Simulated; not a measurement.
# Transmission past a defect: (2,2) C nanotube, B in place of one C, part 3 of 4

Aim: how much does this defect scatter, and at which energies?

DFT PBE, plane waves, PAW; relaxation of a wire's period (the session's first sound run).

So far. Step 2 (Relaxation of atoms and period): The cell's length comes to 2.582 Å with spin left out. Step 3 (The wire at its relaxed period): At the computed energy nearest the Fermi level there are 2 channels a spin.

## Step 4: Relaxation of the scattering region

This step: DFT PBE, plane waves, PAW; relaxation of a junction in a wire, ends held.

System of this step: (2,2) C nanotube, B in place of one C. The cell holds 72 atoms: 71 C and 1 B. Cell: a = 9.512 Å, b = 9.512 Å, c = 23.238 Å, α = 90.0°, β = 90.0°, γ = 90.0°. Regions: held atoms, 48 atoms (48 C); free atoms, 24 atoms (23 C and 1 B). Vacuum lies along a and b. The structure's axis is c.

24 atoms at the defect are free to relax, while 48 stay where the perfect wire has them, so that the ends still repeat as a lead. The cutoff is set under the files' recommended one to save time.

Contents of input.yaml:

```yaml
crystal:
  lattice:
    - [9.512, 0.0, 0.0]
    - [0.0, 9.512, 0.0]
    - [0.0, 0.0, 23.2376331343]
  atoms:
    - { symbol: C, position: [0.620405368, 0.586106373, 0.0] }
    - { symbol: C, position: [0.636093403, 0.441334353, 0.0] }
    - { symbol: C, position: [0.413893627, 0.620405368, 0.055555556] }
    - { symbol: C, position: [0.558665647, 0.636093403, 0.055555556] }
    - { symbol: C, position: [0.441334353, 0.363906597, 0.055555556] }
    - { symbol: C, position: [0.586106373, 0.379594632, 0.055555556] }
    - { symbol: C, position: [0.363906597, 0.558665647, 0.0] }
    - { symbol: C, position: [0.379594632, 0.413893627, 0.0] }
    - { symbol: C, position: [0.620405368, 0.586106373, 0.111111111] }
    - { symbol: C, position: [0.636093403, 0.441334353, 0.111111111] }
    - { symbol: C, position: [0.413893627, 0.620405368, 0.166666667] }
    - { symbol: C, position: [0.558665647, 0.636093403, 0.166666667] }
    - { symbol: C, position: [0.441334353, 0.363906597, 0.166666667] }
    - { symbol: C, position: [0.586106373, 0.379594632, 0.166666667] }
    - { symbol: C, position: [0.363906597, 0.558665647, 0.111111111] }
    - { symbol: C, position: [0.379594632, 0.413893627, 0.111111111] }
    - { symbol: C, position: [0.620405368, 0.586106373, 0.222222222] }
    - { symbol: C, position: [0.636093403, 0.441334353, 0.222222222] }
    - { symbol: C, position: [0.413893627, 0.620405368, 0.277777778] }
    - { symbol: C, position: [0.558665647, 0.636093403, 0.277777778] }
    - { symbol: C, position: [0.441334353, 0.363906597, 0.277777778] }
    - { symbol: C, position: [0.586106373, 0.379594632, 0.277777778] }
    - { symbol: C, position: [0.363906597, 0.558665647, 0.222222222] }
    - { symbol: C, position: [0.379594632, 0.413893627, 0.222222222] }
    - { symbol: C, position: [0.620405368, 0.586106373, 0.333333333] }
    - { symbol: C, position: [0.636093403, 0.441334353, 0.333333333] }
    - { symbol: C, position: [0.413893627, 0.620405368, 0.388888889] }
    - { symbol: C, position: [0.558665647, 0.636093403, 0.388888889] }
    - { symbol: C, position: [0.441334353, 0.363906597, 0.388888889] }
    - { symbol: C, position: [0.586106373, 0.379594632, 0.388888889] }
    - { symbol: C, position: [0.363906597, 0.558665647, 0.333333333] }
    - { symbol: C, position: [0.379594632, 0.413893627, 0.333333333] }
    - { symbol: C, position: [0.620405368, 0.586106373, 0.444444444] }
    - { symbol: C, position: [0.636093403, 0.441334353, 0.444444444] }
    - { symbol: C, position: [0.413893627, 0.620405368, 0.5] }
    - { symbol: C, position: [0.558665647, 0.636093403, 0.5] }
    - { symbol: B, position: [0.441334353, 0.363906597, 0.5], spin: 0.3 }
    - { symbol: C, position: [0.586106373, 0.379594632, 0.5] }
    - { symbol: C, position: [0.363906597, 0.558665647, 0.444444444] }
    - { symbol: C, position: [0.379594632, 0.413893627, 0.444444444] }
    - { symbol: C, position: [0.620405368, 0.586106373, 0.555555556] }
    - { symbol: C, position: [0.636093403, 0.441334353, 0.555555556] }
    - { symbol: C, position: [0.413893627, 0.620405368, 0.611111111] }
    - { symbol: C, position: [0.558665647, 0.636093403, 0.611111111] }
    - { symbol: C, position: [0.441334353, 0.363906597, 0.611111111] }
    - { symbol: C, position: [0.586106373, 0.379594632, 0.611111111] }
    - { symbol: C, position: [0.363906597, 0.558665647, 0.555555556] }
    - { symbol: C, position: [0.379594632, 0.413893627, 0.555555556] }
    - { symbol: C, position: [0.620405368, 0.586106373, 0.666666667] }
    - { symbol: C, position: [0.636093403, 0.441334353, 0.666666667] }
    - { symbol: C, position: [0.413893627, 0.620405368, 0.722222222] }
    - { symbol: C, position: [0.558665647, 0.636093403, 0.722222222] }
    - { symbol: C, position: [0.441334353, 0.363906597, 0.722222222] }
    - { symbol: C, position: [0.586106373, 0.379594632, 0.722222222] }
    - { symbol: C, position: [0.363906597, 0.558665647, 0.666666667] }
    - { symbol: C, position: [0.379594632, 0.413893627, 0.666666667] }
    - { symbol: C, position: [0.620405368, 0.586106373, 0.777777778] }
    - { symbol: C, position: [0.636093403, 0.441334353, 0.777777778] }
    - { symbol: C, position: [0.413893627, 0.620405368, 0.833333333] }
    - { symbol: C, position: [0.558665647, 0.636093403, 0.833333333] }
    - { symbol: C, position: [0.441334353, 0.363906597, 0.833333333] }
    - { symbol: C, position: [0.586106373, 0.379594632, 0.833333333] }
    - { symbol: C, position: [0.363906597, 0.558665647, 0.777777778] }
    - { symbol: C, position: [0.379594632, 0.413893627, 0.777777778] }
    - { symbol: C, position: [0.620405368, 0.586106373, 0.888888889] }
    - { symbol: C, position: [0.636093403, 0.441334353, 0.888888889] }
    - { symbol: C, position: [0.413893627, 0.620405368, 0.944444444] }
    - { symbol: C, position: [0.558665647, 0.636093403, 0.944444444] }
    - { symbol: C, position: [0.441334353, 0.363906597, 0.944444444] }
    - { symbol: C, position: [0.586106373, 0.379594632, 0.944444444] }
    - { symbol: C, position: [0.363906597, 0.558665647, 0.888888889] }
    - { symbol: C, position: [0.379594632, 0.413893627, 0.888888889] }
magnetization:
  spin_polarized: true
kpoints:
  mp_grid: { grid: [1, 1, 1] }
scf:
  occupations: { method: fermi_dirac, width: 0.1 }
hamiltonian:
  xc: pbe
relax:
  constraints:
    - { sites: [0, 1, 2, 3, 4, 5, 6, 7, 8, 9, 10, 11, 12, 13, 14, 15, 16, 17, 18, 19, 20, 21, 22, 23, 48, 49, 50, 51, 52, 53, 54, 55, 56, 57, 58, 59, 60, 61, 62, 63, 64, 65, 66, 67, 68, 69, 70, 71] }
  f_tol: 0.07
  max_steps: 30
basis:
  ecutwfc: "340 eV"
```

Run with:

```bash
$ dft run input.yaml --threads 4 --pin off --max-ram 16384MiB --backend cpu --events-out ev --progress --plain --runs-dir out
```

Numbers of over 12 decimals in the logs are rounded to 6 here.

The program printed:

```text
[...]
Warning: crystal.symmetry: narrowed to the stabiliser of the relax constraints — unitary ops 2 → 1; lowered at sites 24, 25, 30, 31, 48, 49, 54, 55 (the operations that carried what is held of a site onto what its image site leaves free; the constrained walk keeps no symmetry that its constraints do not admit)
[...]
Crystal: 72 atoms, lattice volume = 2102.498 Å³
Basis set: ecut = 340 eV, 29909 PW (Γ), exchange–correlation on 120×120×288 points (8 copies of the dense FFT grid, shifted against one another)
Bands: 216, of which v1, the nominal top of the filled ones, is band 144 counted from 1 (143 counted from 0)
Symmetry: 1 space group operations
k-points: 1
[...]
Starting moments: Σ|m| = 0.3 μB on 1 of 72 sites
[...]
SCF iter   1: F=—  HF=-17930.984082 eV  |F-HF|=—  |Δ(HF+E_count)|=         —  Δρ=3.44e-2 (↑3.42e-2 ↓3.44e-2)  dr2=1.12e2  dr2_m=1.15e-2  M=0.027 μB ∫|m|=0.081 μB  β_m=0.30  ethr=3.10e-3  ⟨swp⟩=10.0  Hψ=2732  notcnv=0  defer=41
[...]
spin=Collinear: Resta preconditioning applied to the charge; magnetization (m = ρ↑ − ρ↓) channel mixes plain (no charge-response kernel on spin).
SCF iter   2: F=—  HF=-17906.612153 eV  |F-HF|=—  |Δ(HF+E_count)|=    2.44e1  Δρ=2.16e-2 (↑2.15e-2 ↓2.16e-2)  dr2=5.71e1  dr2_m=6.07e-3  M=0.010 μB ∫|m|=0.064 μB  β_m=0.30  ethr=3.10e-3  ⟨swp⟩=4.0  Hψ=1122  notcnv=0  defer=84
[...]
spin=Collinear: LDOS preconditioning applied to the charge; magnetization (m = ρ↑ − ρ↓) channel mixes plain (no charge-response kernel on spin).
SCF iter   3: F=—  HF=-17898.358452 eV  |F-HF|=—  |Δ(HF+E_count)|=    8.25e0  Δρ=1.41e-2 (↑1.41e-2 ↓1.41e-2)  dr2=2.29e1  dr2_m=3.34e-3  M=0.009 μB ∫|m|=0.053 μB  β_m=0.30  ethr=3.10e-3  ⟨swp⟩=3.0  Hψ=726  notcnv=0  defer=74
[...]
SCF iter   8: F=—  HF=-17893.589007 eV  |F-HF|=—  |Δ(HF+E_count)|=   4.66e-4  Δρ=2.64e-4 (↑2.48e-4 ↓2.64e-4)  dr2=1.50e-2  dr2_m=1.96e-4  M=0.010 μB ∫|m|=0.024 μB  β_m=0.30  ethr=5.03e-5  ⟨swp⟩=3.0  Hψ=566  notcnv=0  defer=74
[...]
spin-set hold released at iteration 8 (site moments contracting): the magnetisation degrees of freedom join the quasi-Newton model from the next iteration; the mixer history was flushed
SCF iter   9: F=—  HF=-17893.589063 eV  |F-HF|=—  |Δ(HF+E_count)|=   5.61e-5  Δρ=1.93e-4 (↑1.81e-4 ↓1.93e-4)  dr2=7.66e-3  dr2_m=1.18e-4  M=0.009 μB ∫|m|=0.021 μB  β_m=0.60  ethr=5.24e-6  ⟨swp⟩=1.0  Hψ=358  notcnv=0  defer=74
[...]
SCF iter  12: F=-17893.589871 eV  HF=-17893.589875 eV  |F-HF|=3.19e-6  |Δ(HF+E_count)|=   1.50e-5  Δρ=6.68e-6 (↑6.68e-6 ↓6.41e-6)  dr2=7.93e-6  dr2_m=6.55e-8  M=0.002 μB ∫|m|=0.004 μB  ethr=2.62e-8  ⟨swp⟩=3.0  Hψ=966  notcnv=0
WARN: the starting moments were not kept: the SCF closed with an absolute magnetisation of 4.4e-3 μB, where they sum to 0.3 μB in size (1 site). That is at most 0.1 of that sum. Measured as dr2_m measures the in/out step, that magnetisation stands 4.8e-7 eV from none, at or under the dr2_threshold of 1.0e-4 eV: it is no larger than a step whose dr2_m would equal this threshold. The system may hold no moment; this SCF [...]
SCF 1 converged in 12 iterations: F = -17893.589871 eV  dr2 = 7.93e-6
[...]
relax step   1: F+E_penalty+E_count = -17893.58987142 eV  Δ(F+E_penalty+E_count) = +0.000e0 eV  max|allowed force component| = 6.426e0 eV/Å  Δτ_max = 0.0000 Å  (12 SCF iters, dr2 threshold 1.00e-4 eV, accepted)
[...]
Starting moments: Σ|m| = 0.3 μB on 1 of 72 sites; this step starts from the density that it was given
[...]
SCF iter   7: F=-17894.221212 eV  HF=-17894.221214 eV  |F-HF|=1.70e-6  |Δ(HF+E_count)|=   2.13e-5  Δρ=6.03e-6 (↑6.03e-6 ↓6.01e-6)  dr2=6.70e-6  dr2_m=1.58e-8  M=-0.001 μB ∫|m|=0.002 μB  ethr=2.51e-8  ⟨swp⟩=3.0  Hψ=1014  notcnv=0
the starting moments were not kept: the SCF closed with an absolute magnetisation of 2.2e-3 μB, where they sum to 0.3 μB in size (1 site). That is at most 0.1 of that sum. Measured as dr2_m measures the in/out step, that magnetisation stands 2.0e-7 eV from none, at or under the dr2_threshold of 1.0e-4 eV: it is no larger than a step whose dr2_m would equal this threshold.
SCF 2 converged in 7 iterations: F = -17894.221212 eV  dr2 = 6.70e-6
[...]
relax step   2: F+E_penalty+E_count = -17894.22121223 eV  Δ(F+E_penalty+E_count) = -6.313e-1 eV  max|allowed force component| = 3.105e0 eV/Å  Δτ_max = 0.0980 Å  (7 SCF iters, dr2 threshold 1.00e-4 eV, accepted)
[...]
SCF iter   6: F=-17894.193262 eV  HF=-17894.193289 eV  |F-HF|=2.70e-5  |Δ(HF+E_count)|=   6.46e-5  Δρ=1.71e-5 (↑1.69e-5 ↓1.71e-5)  dr2=5.94e-5  dr2_m=5.38e-9  M=-0.001 μB ∫|m|=0.001 μB  ethr=3.48e-8  ⟨swp⟩=3.0  Hψ=1382  notcnv=0
[...]
SCF 3 converged in 6 iterations: F = -17894.193262 eV  dr2 = 5.94e-5
[...]
relax step   3: F+E_penalty+E_count = -17894.19326240 eV  Δ(F+E_penalty+E_count) = +2.795e-2 eV  max|allowed force component| = 2.212e0 eV/Å  Δτ_max = 0.1027 Å  (6 SCF iters, dr2 threshold 1.00e-4 eV, rejected (line search))
[...]
relax step   4: F+E_penalty+E_count = -17894.40072287 eV  Δ(F+E_penalty+E_count) = -1.795e-1 eV  max|allowed force component| = 1.096e0 eV/Å  Δτ_max = 0.0495 Å  (10 SCF iters, accepted)
[...]
relax step   5: F+E_penalty+E_count = -17894.43609885 eV  Δ(F+E_penalty+E_count) = -3.538e-2 eV  max|allowed force component| = 2.680e-1 eV/Å  Δτ_max = 0.0658 Å  (6 SCF iters, dr2 threshold 1.00e-4 eV, accepted)
SCF iter   1: F=—  HF=-17894.443160 eV  |F-HF|=—  |Δ(HF+E_count)|=         —  Δρ=3.44e-4 (↑3.44e-4 ↓3.44e-4)  dr2=7.55e-3  dr2_m=1.65e-7  M=-0.001 μB ∫|m|=0.001 μB  β_m=0.30  ethr=4.21e-5  ⟨swp⟩=2.0  Hψ=868  notcnv=0  defer=66
[...]
SCF iter   7: F=-17894.441808 eV  HF=-17894.441808 eV  |F-HF|=4.14e-8  |Δ(HF+E_count)|=   1.36e-7  Δρ=7.16e-7 (↑6.62e-7 ↓7.16e-7)  dr2=8.22e-8  dr2_m=1.82e-10  M=-0.000 μB ∫|m|=0.001 μB  ethr=3.48e-11  ⟨swp⟩=4.0  Hψ=1210  notcnv=0
[...]
SCF 6 converged in 7 iterations: F = -17894.441808 eV  dr2 = 8.22e-8
relax step   6: F+E_penalty+E_count = -17894.44180844 eV  Δ(F+E_penalty+E_count) = -5.710e-3 eV  max|allowed force component| = 5.195e-2 eV/Å  Δτ_max = 0.0128 Å  (7 SCF iters, accepted)
SCF converged after 7 iterations
Magnetization: -0.0003 μB (143.4999 up, 143.5001 down)
Absolute magnetization: 0.0006 μB (∫|ρ↑−ρ↓|, with the PAW one-centre terms)
[...]
Per-site moments (μB) at R_I (Å): [(1.4800303530330151e-6, 0.571367), (-1.260777044565418e-6, 0.571367), (5.517101546981661e-8, 0.571367), (-1.0654580219568323e-8, 0.571367), (-4.289443249400231e-7, 0.571367), (6.859473920975505e-7, 0.571367), (8.042216524055578e-7, 0.571367), (-6.985191401226806e-7, 0.571367), (-8.798582508581996e-7, 0.571367), (6.901606155208976e-7, 0.571367), (6.513681456416901e-7, 0.571367), (-6. [...]
Free energy (F): -17894.441808 eV
[...]
Internal energy: -17893.718855 eV  (E = F + TS)
E sigma→0 (E₀):  -17894.080332 eV
Entropy (-TS):   -0.722953 eV (-10.041 meV/atom)
Fermi energy:    -0.882531 eV
[...]
--- Forces (eV/Å), atoms counted from 1 ---
  atom   1  C      0.01253688     0.08151299     0.00179633
  atom   2  C      0.00450311    -0.07603953     0.00076244
  atom   3  C     -0.10001257     0.00231832     0.00017386
  atom   4  C      0.10201348     0.00921886     0.00897359
  atom   5  C     -0.08121979    -0.00726564    -0.01225619
  atom   6  C      0.08848739    -0.00660063    -0.00419747
  atom   7  C     -0.01721010     0.10650586    -0.00082733
  atom   8  C      0.00947710    -0.10782307    -0.00243489
  atom   9  C     -0.00197209     0.11675146    -0.00413713
  atom  10  C      0.01091710    -0.12302334     0.01788342
  atom  11  C     -0.10259037    -0.00266536     0.00840446
  atom  12  C      0.09672254     0.01858522     0.00513536
  atom  13  C     -0.14546361     0.00907591    -0.01032212
  atom  14  C      0.12515521    -0.00899473    -0.01617970
  atom  15  C     -0.01190471     0.10176093     0.00989080
  atom  16  C      0.00250878    -0.11311011     0.02359490
  atom  17  C      0.01162883     0.16001174     0.08326659
  atom  18  C      0.05035424    -0.13463837     0.06758340
  atom  19  C      0.01121114     0.03520911     0.15682236
  atom  20  C     -0.00766976    -0.04897718     0.26010131
  atom  21  C     -0.07377392    -0.00145298    -0.22079127
  atom  22  C      0.08598152     0.00734342     0.22094842
  atom  23  C     -0.02147174     0.13303387     0.03730336
  atom  24  C      0.00864250    -0.12025070    -0.05987326
  atom  25  C      0.00592872     0.02528892     0.00246544
  atom  26  C      0.01060137    -0.02088210     0.01116860
  atom  27  C     -0.01678036     0.01069714     0.02059297
  atom  28  C      0.00895008    -0.00266106     0.02104446
  atom  29  C      0.00564221     0.00206950     0.05194642
  atom  30  C     -0.00484872     0.00470511     0.00829756
  atom  31  C     -0.00817587     0.00125398    -0.00499993
  atom  32  C     -0.00822345     0.00730387     0.00060799
  atom  33  C     -0.00235295    -0.01353279     0.01513654
  atom  34  C     -0.00237201     0.00864662     0.00487503
  atom  35  C      0.01338397    -0.01810080     0.00214640
  atom  36  C     -0.00533922    -0.03512907    -0.00566165
  atom  37  B      0.00911932     0.01291191    -0.00179673
  atom  38  C     -0.01380844     0.02744926     0.00103648
  atom  39  C      0.01153452    -0.03645511     0.00738708
  atom  40  C     -0.00295977     0.02664688     0.00519331
[...]
atom  61  C     -0.14883231     0.00353272    -0.00187626
  atom  62  C      0.12978640    -0.00067427     0.01443007
  atom  63  C     -0.01829579     0.15538067    -0.01234154
  atom  64  C      0.00170151    -0.14160929     0.04024455
  atom  65  C     -0.00376462     0.12501973    -0.00244171
  atom  66  C      0.01200107    -0.12859783    -0.01933712
  atom  67  C     -0.09708424     0.00064260    -0.00016943
  atom  68  C      0.09665097     0.01176153    -0.00929405
  atom  69  C     -0.08373471    -0.00510318     0.01452388
  atom  70  C      0.08965561    -0.00770830     0.00410108
  atom  71  C     -0.01179903     0.09622028    -0.00667271
  atom  72  C     -0.00036758    -0.10547562    -0.01875157
  max |Σ_I F_I| component: 3.99e-4 eV/Å
--- Relaxed structure (6 steps of the walk, 5 accepted, 0 SCFs on fresh bases) ---
  F+E_penalty+E_count = -17894.44180844 eV   max|allowed force component| = 5.195e-2 eV/Å
  atoms:
    - { symbol: C, position: [0.620405368, 0.586106373, 0.0] }
    - { symbol: C, position: [0.636093, 0.441334, 0.0] }
    - { symbol: C, position: [0.413894, 0.620405368, 0.055556] }
    - { symbol: C, position: [0.558665647, 0.636093, 0.055556] }
    - { symbol: C, position: [0.441334, 0.363907, 0.055556] }
    - { symbol: C, position: [0.586106373, 0.379595, 0.055556] }
    - { symbol: C, position: [0.363907, 0.558665647, 0.0] }
    - { symbol: C, position: [0.379595, 0.413894, 0.0] }
    - { symbol: C, position: [0.620405368, 0.586106373, 0.111111] }
    - { symbol: C, position: [0.636093, 0.441334, 0.111111] }
    - { symbol: C, position: [0.413894, 0.620405368, 0.166667] }
    - { symbol: C, position: [0.558665647, 0.636093, 0.166667] }
    - { symbol: C, position: [0.441334, 0.363907, 0.166667] }
    - { symbol: C, position: [0.586106373, 0.379595, 0.166667] }
    - { symbol: C, position: [0.363907, 0.558665647, 0.111111] }
    - { symbol: C, position: [0.379595, 0.413894, 0.111111] }
    - { symbol: C, position: [0.620405368, 0.586106373, 0.222222] }
    - { symbol: C, position: [0.636093, 0.441334, 0.222222] }
    - { symbol: C, position: [0.413894, 0.620405368, 0.277778] }
    - { symbol: C, position: [0.558665647, 0.636093, 0.277778] }
    - { symbol: C, position: [0.441334, 0.363907, 0.277778] }
    - { symbol: C, position: [0.586106373, 0.379595, 0.277778] }
    - { symbol: C, position: [0.363907, 0.558665647, 0.222222] }
    - { symbol: C, position: [0.379595, 0.413894, 0.222222] }
    - { symbol: C, position: [0.619726, 0.585612, 0.334000] }
    - { symbol: C, position: [0.635065, 0.441114, 0.333868] }
    - { symbol: C, position: [0.411722, 0.618481, 0.389907] }
    - { symbol: C, position: [0.557587, 0.633712, 0.390355] }
    - { symbol: C, position: [0.439697, 0.363268, 0.387919] }
    - { symbol: C, position: [0.584641, 0.379030, 0.389636] }
    - { symbol: C, position: [0.363435, 0.558541, 0.333705] }
    - { symbol: C, position: [0.379280, 0.413199, 0.332818] }
    - { symbol: C, position: [0.620540, 0.587989, 0.445580] }
    - { symbol: C, position: [0.635096, 0.438531, 0.446313] }
    - { symbol: C, position: [0.408815, 0.615136, 0.500130] }
    - { symbol: C, position: [0.556329, 0.636591, 0.500134] }
    - { symbol: B, position: [0.437107, 0.351497, 0.500006] }
    - { symbol: C, position: [0.602212, 0.367444, 0.500125] }
    - { symbol: C, position: [0.360759, 0.554084, 0.444522] }
    - { symbol: C, position: [0.373109, 0.406645, 0.442787] }
    - { symbol: C, position: [0.620908, 0.588081, 0.554668] }
[...]
- { symbol: C, position: [0.441334, 0.363907, 0.833333] }
    - { symbol: C, position: [0.586106373, 0.379595, 0.833333] }
    - { symbol: C, position: [0.363907, 0.558665647, 0.777778] }
    - { symbol: C, position: [0.379595, 0.413894, 0.777778] }
    - { symbol: C, position: [0.620405368, 0.586106373, 0.888889] }
    - { symbol: C, position: [0.636093, 0.441334, 0.888889] }
    - { symbol: C, position: [0.413894, 0.620405368, 0.944444] }
    - { symbol: C, position: [0.558665647, 0.636093, 0.944444] }
    - { symbol: C, position: [0.441334, 0.363907, 0.944444] }
    - { symbol: C, position: [0.586106373, 0.379595, 0.944444] }
    - { symbol: C, position: [0.363907, 0.558665647, 0.888889] }
    - { symbol: C, position: [0.379595, 0.413894, 0.888889] }
```

It took 69 s on 4 threads of Arm Neoverse V2, shared host; peak memory 2 GiB; 4.5 min of CPU time.

Relaxation path:

```csv
step,energy less that of the first step (eV),largest force component (eV/Å)
1,0.0000,6.4260
2,-0.6313,3.1049
3,-0.6034,2.2119
4,-0.8109,1.0960
5,-0.8462,0.2680
6,-0.8519,0.0519
```

Relaxation step 3 was tried and not accepted.

The atoms that moved most (Å):

```csv
atom,dx,dy,dz,length
C38,0.153,-0.116,0.003,0.192
B37,-0.040,-0.118,0.000,0.125
C40,-0.062,-0.069,-0.039,0.100
C48,-0.054,-0.066,0.040,0.094
C35,-0.048,-0.050,0.003,0.070
C39,-0.030,-0.044,0.002,0.053
C34,-0.009,-0.027,0.043,0.052
C47,-0.025,-0.041,0.006,0.048
```

Numbers from this step:

```yaml
energy_at_zero_smearing: -17894.0803 eV
absolute_moment: 0 μB
```

The largest force component on a free atom ends at 0.052 eV/Å, under the limit of 0.07. B ends nearest to C at 1.55 Å, C at 1.55 Å and C at 1.58 Å.

(Continued in part 4 of 4.)

[Logs are printed without paths, hosts, clocks, repeated set-up lines and the standing remarks that a program may print on its own settings, such as how far it seeks lower states.]

[Hosts, paths, dates, database ids (printed as entryN), source tags and the programs' standing remarks are cut or masked in the printed files.]
